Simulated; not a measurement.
# SiGe (model cell, started as CsCl type): phonon inputs changed

Which inputs matter for the phonons of SiGe (model cell, started as CsCl type), and which break the run?

Method: DFT PBEsol, scalar-relativistic, plane waves, PAW.

Report form: the programs' logs are mostly left out.

The structure was built from a prototype and need not be the compound's stable phase.

## (1) The starting structure

It takes space group Pm-3m (No. 221, cubic). Conventional cell: a = 3.199 Å, b = 3.199 Å, c = 3.199 Å, α = 90.00°, β = 90.00°, γ = 90.00°. Nearest to Si lie 8 Ge at 2.77 Å. Nearest to Ge lie 8 Si at 2.77 Å. Farther neighbours are not listed.

## (2) Zone-centre response

The cell comes from relaxations at this level that are not shown. The zone centre comes first: it holds the modes that light can see, as far as symmetry allows. No field response is asked, since the mesh shows no gap.

Input file input.yaml:

```yaml
crystal:
  lattice:
    - [3.1993734592, 0.0, 0.0]
    - [0.0, 3.1993734592, 0.0]
    - [0.0, 0.0, 3.1993734592]
  atoms:
    - { symbol: Si, position: [0.0, 0.0, 0.0] }
    - { symbol: Ge, position: [0.5, 0.5, 0.5] }
kpoints:
  mp_grid: { grid: [16, 16, 16] }
hamiltonian:
  xc: pbesol
scf:
  occupations: { method: methfessel_paxton, width: 0.2 }
output:
  eigenvalues: true
phonons:
  method: dfpt
```

Command:

```
> dft run input.yaml --threads 4 --pin off --max-ram 7168MiB --backend cpu --events-out ev --progress --plain --runs-dir out
```

The job ended after 12 s (4 threads of Arm Neoverse V2, shared host; peak memory 0.85 GiB; 44 s of CPU time).

This step gave:

```
volume per atom                                         : 16.37 Å³
gap on the k-mesh                                       : 0 eV
sum-rule residual before enforcement                    : 5.47e-6 eV/Å²
point group                                             : m-3m
highest optical mode at the zone centre (no LO-TO term) : 154.5 cm⁻¹
lowest optical zone-centre mode                         : 154.5 cm⁻¹
```

Patterns of degenerate modes are one choice out of their space. The modes at Γ (shares of kinetic energy by element, %):

| mode | frequency (cm⁻¹) | symmetry | Si % | Ge % |
| --- | --- | --- | --- | --- |
| 1 | 0.0 | acoustic | 28 | 72 |
| 2 | 0.0 | acoustic | 28 | 72 |
| 3 | 0.0 | acoustic | 28 | 72 |
| 4 | 154.5 | T1u | 72 | 28 |
| 5 | 154.5 | T1u | 72 | 28 |
| 6 | 154.5 | T1u | 72 | 28 |

Displacements in mode 4 (154.5 cm⁻¹), the largest set to 1:
```
Si1  1.00 -0.03  0.00
Ge2 -0.39  0.01  0.00
```

Before it was imposed, the acoustic sum rule was missed by 5.5e-6 eV/Å². Small misses are needed for a sound result but don't prove that mesh and cutoff are converged. The lowest optical mode is real, 155 cm⁻¹.

## (3) Response at finite wavevector

Stability and thermal properties need the whole zone. Linear response on a 4×4×4 q mesh gives force constants as far as a supercell of that size would.

Changes to input.yaml since step 2:

```diff
@@ -18 +18,8 @@
   method: dfpt
+  qmesh: [4, 4, 4]
+  temperatures: { t_max: 1000, t_step: 50 }
+  qpath:
+    path:
+      - [[0.0, 0.0, 0.0], [0.0, 0.5, 0.0], [0.5, 0.5, 0.0], [0.0, 0.0, 0.0], [0.5, 0.5, 0.5], [0.0, 0.5, 0.0]]
+      - [[0.5, 0.5, 0.5], [0.5, 0.5, 0.0]]
+    npoints: 10
```

Wall time 5.5 min (4 threads); peak memory 2.8 GiB; 21 min of CPU time.

This step gave:

| Property | Result |
| --- | --- |
| sum-rule residual before enforcement | 5.40e-6 eV/Å² |
| lowest frequency on the path | -96.57 cm⁻¹ |
| highest frequency on the path or at a solved wavevector | 180.5 cm⁻¹ |
| lowest mode on the q mesh (acoustic modes at Γ apart) | -96.57 cm⁻¹ |

Frequencies (cm⁻¹) solved at each irreducible wavevector; negative means imaginary. Frequencies by wavevector, by row:

```
q in reciprocal lattice units  star  mode 1  mode 2  mode 3  mode 4  mode 5  mode 6
                        0 0 0     1       0       0       0   154.5   154.5   154.5
                     0 0 0.25     6    42.2    42.2    85.9   133.8   133.8   147.2
                     0 0 -0.5     3    77.6    77.6   121.8   122.2   122.2   141.7
                  0 0.25 0.25    12    17.9    47.4    61.7   103.8   141.3   174.5
                  0 0.25 -0.5    12    23.2      35    48.9    69.6   150.9   154.9
                  0 -0.5 -0.5     3   -85.9   -68.1   -25.8   -25.8   166.2   166.2
               0.25 0.25 0.25     8   -96.6    66.8    66.8   136.5   136.5   150.4
               0.25 0.25 -0.5    12   -51.8   -36.8   104.5   139.8   140.3   154.7
               0.25 -0.5 -0.5     6    81.2    87.1    87.1   106.9   179.4   179.4
               -0.5 -0.5 -0.5     1   135.4   135.4   135.4     174     174     174
```

Symmetry leaves 10 wavevectors to solve. The lowest mode among them, the acoustic zeros apart, lies at q = (0.25, 0.25, 0.25) and is imaginary, 96.6i cm⁻¹, so the energy falls along it.

## (4) Test: Fermi-Dirac smearing 1 eV

The change under test: Fermi-Dirac smearing 1 eV. Smearing changes how the states near the Fermi level or the gap screen a displacement. Against the base run the input also has a 2×2×2 q mesh and a cap on SCF iterations.

Changes to input.yaml since step 3:

```diff
@@ -13,3 +13,4 @@
 scf:
-  occupations: { method: methfessel_paxton, width: 0.2 }
+  occupations: { method: fermi_dirac, width: 1.0 }
+  max_iter: 70
 output:
@@ -18,3 +19,3 @@
   method: dfpt
-  qmesh: [4, 4, 4]
+  qmesh: [2, 2, 2]
   temperatures: { t_max: 1000, t_step: 50 }
```

Elapsed: 68 s, on 4 threads; peak memory 1.3 GiB; 4.4 min of CPU time.

The run finished. A setting was moved off its sound value on purpose, so it serves as a test and not as the result.

The fault put into the input: a smearing of electronvolts.

## (5) Test: a typed displacement of 0.03 Å

The change under test: a typed displacement of 0.03 Å. A short step drowns in force noise and a long one picks up anharmonic terms. Against the base run the input also has finite displacements, to which this key belongs, in place of linear response, in a 2×2×2 supercell.

input.yaml, the sections that differ from step 4:

```yaml
scf:
  occupations: { method: methfessel_paxton, width: 0.2 }
phonons:
  method: fd
  supercell: [2, 2, 2]
  temperatures: { t_max: 1000, t_step: 50 }
  qpath:
    path:
      - [[0.0, 0.0, 0.0], [0.0, 0.5, 0.0], [0.5, 0.5, 0.0], [0.0, 0.0, 0.0], [0.5, 0.5, 0.5], [0.0, 0.5, 0.0]]
      - [[0.5, 0.5, 0.5], [0.5, 0.5, 0.0]]
    npoints: 10
  amplitude: 0.03
# crystal, kpoints, hamiltonian, output: as in step 4
```

Elapsed: 3 min, on 4 threads; peak memory 2.2 GiB; 12 min of CPU time.

Numbers from this step:

```
atoms in the supercell                                  : 16
sum-rule residual before enforcement                    : 2.66e-4 eV/Å²
lowest frequency on the path                            : -85.74 cm⁻¹
highest frequency on the path or at a solved wavevector : 174.1 cm⁻¹
highest optical mode at the zone centre (no LO-TO term) : 154.6 cm⁻¹
lowest optical zone-centre mode                         : 154.6 cm⁻¹
```

Patterns of degenerate modes are one choice out of their space. Modes at Γ, with each element's share of the kinetic energy:

```csv
mode,frequency (cm⁻¹),symmetry,Si %,Ge %
1,0.0,acoustic,28,72
2,0.0,acoustic,28,72
3,0.0,acoustic,28,72
4,154.6,T1u,72,28
5,154.6,T1u,72,28
6,154.6,T1u,72,28
```

With finite displacements and a typed displacement of 0.03 Å in place of linear response, the modes at Γ move by up to 0.1 cm⁻¹. The program judged the typed step too long and went on with 0.015 Å, as its log says.

## (6) Test: Fermi-Dirac smearing 0.025 eV

The change under test: Fermi-Dirac smearing 0.025 eV. Smearing changes how the states near the Fermi level or the gap screen a displacement. Against the base run the input also has a 2×2×2 q mesh.

input.yaml, the sections that differ from step 5:

```yaml
scf:
  occupations: { method: fermi_dirac, width: 0.025 }
phonons:
  method: dfpt
  qmesh: [2, 2, 2]
  temperatures: { t_max: 1000, t_step: 50 }
  qpath:
    path:
      - [[0.0, 0.0, 0.0], [0.0, 0.5, 0.0], [0.5, 0.5, 0.0], [0.0, 0.0, 0.0], [0.5, 0.5, 0.5], [0.0, 0.5, 0.0]]
      - [[0.5, 0.5, 0.5], [0.5, 0.5, 0.0]]
    npoints: 10
# crystal, kpoints, hamiltonian, output: as in step 5
```

Run time: 55 s. Hardware: 4 threads; peak memory 1.2 GiB; 3.5 min of CPU time.

This step gave:

* sum-rule residual before enforcement: 2.05e-5 eV/Å²
* lowest frequency on the path: -86.38 cm⁻¹
* highest frequency on the path or at a solved wavevector: 179 cm⁻¹
* highest optical mode at the zone centre (no LO-TO term): 153.4 cm⁻¹
* lowest optical zone-centre mode: 153.4 cm⁻¹
* lowest mode on the q mesh (acoustic modes at Γ apart): -86.38 cm⁻¹

Frequencies (cm⁻¹) solved at each irreducible wavevector; negative means imaginary. Frequencies by wavevector, by row:

| q in reciprocal lattice units | star | mode 1 | mode 2 | mode 3 | mode 4 | mode 5 | mode 6 |
| --- | --- | --- | --- | --- | --- | --- | --- |
| 0 0 0 | 1 | 0 | 0 | 0 | 153.4 | 153.4 | 153.4 |
| 0 0 -0.5 | 3 | 77.5 | 77.5 | 114.4 | 119.1 | 121.1 | 121.1 |
| 0 -0.5 -0.5 | 3 | -86.4 | -68.9 | -21.8 | -21.8 | 177.5 | 177.5 |
| -0.5 -0.5 -0.5 | 1 | 135.2 | 135.2 | 135.2 | 176 | 176 | 176 |

Patterns of degenerate modes are one choice out of their space. Modes at Γ, with each element's share of the kinetic energy:

| mode | frequency (cm⁻¹) | symmetry | Si % | Ge % |
| --- | --- | --- | --- | --- |
| 1 | 0.0 | acoustic | 28 | 72 |
| 2 | 0.0 | acoustic | 28 | 72 |
| 3 | 0.0 | acoustic | 28 | 72 |
| 4 | 153.4 | T1u | 72 | 28 |
| 5 | 153.4 | T1u | 72 | 28 |
| 6 | 153.4 | T1u | 72 | 28 |

With Fermi-Dirac smearing 0.025 eV the modes at Γ move by up to 1.2 cm⁻¹.

## (7) Summary of results

* highest optical mode at the zone centre (no LO-TO term), base: 155 cm⁻¹
* lowest optical zone-centre mode, base: 155 cm⁻¹
* highest optical mode at the zone centre (no LO-TO term), a typed displacement of 0.03 Å: 155 cm⁻¹
* lowest optical zone-centre mode, a typed displacement of 0.03 Å: 155 cm⁻¹
* highest optical mode at the zone centre (no LO-TO term), Fermi-Dirac smearing 0.025 eV: 153 cm⁻¹
* lowest optical zone-centre mode, Fermi-Dirac smearing 0.025 eV: 153 cm⁻¹

**Reading.** Of the tests that ran, the largest move (5.4 cm⁻¹) comes with Fermi-Dirac smearing 1 eV. With Fermi-Dirac smearing 1 eV the modes at Γ move by up to 5.4 cm⁻¹, and the result is not to be trusted. With finite displacements and a typed displacement of 0.03 Å in place of linear response, the modes at Γ move by up to 0.1 cm⁻¹. The program judged the typed step too long and went on with 0.015 Å, as its log says. With Fermi-Dirac smearing 0.025 eV the modes at Γ move by up to 1.2 cm⁻¹. The base run itself has imaginary modes: it ran to its end, but the structure is not a minimum. With no gap, or one that is small against the smearing, the frequencies hang on the k mesh and the smearing, most of all near Kohn anomalies. The starting cell was built on a prototype and not taken from a measurement, so the phase need not exist. These are harmonic frequencies at zero temperature: anharmonic shifts, linewidths and thermal expansion are left out.

[Logs are printed without paths, hosts, clocks, repeated set-up lines and the standing remarks that a program may print on its own settings, such as how far it seeks lower states.]

[Hosts, paths, dates, database ids (printed as entryN), source tags and the programs' standing remarks are cut or masked in the printed files.]
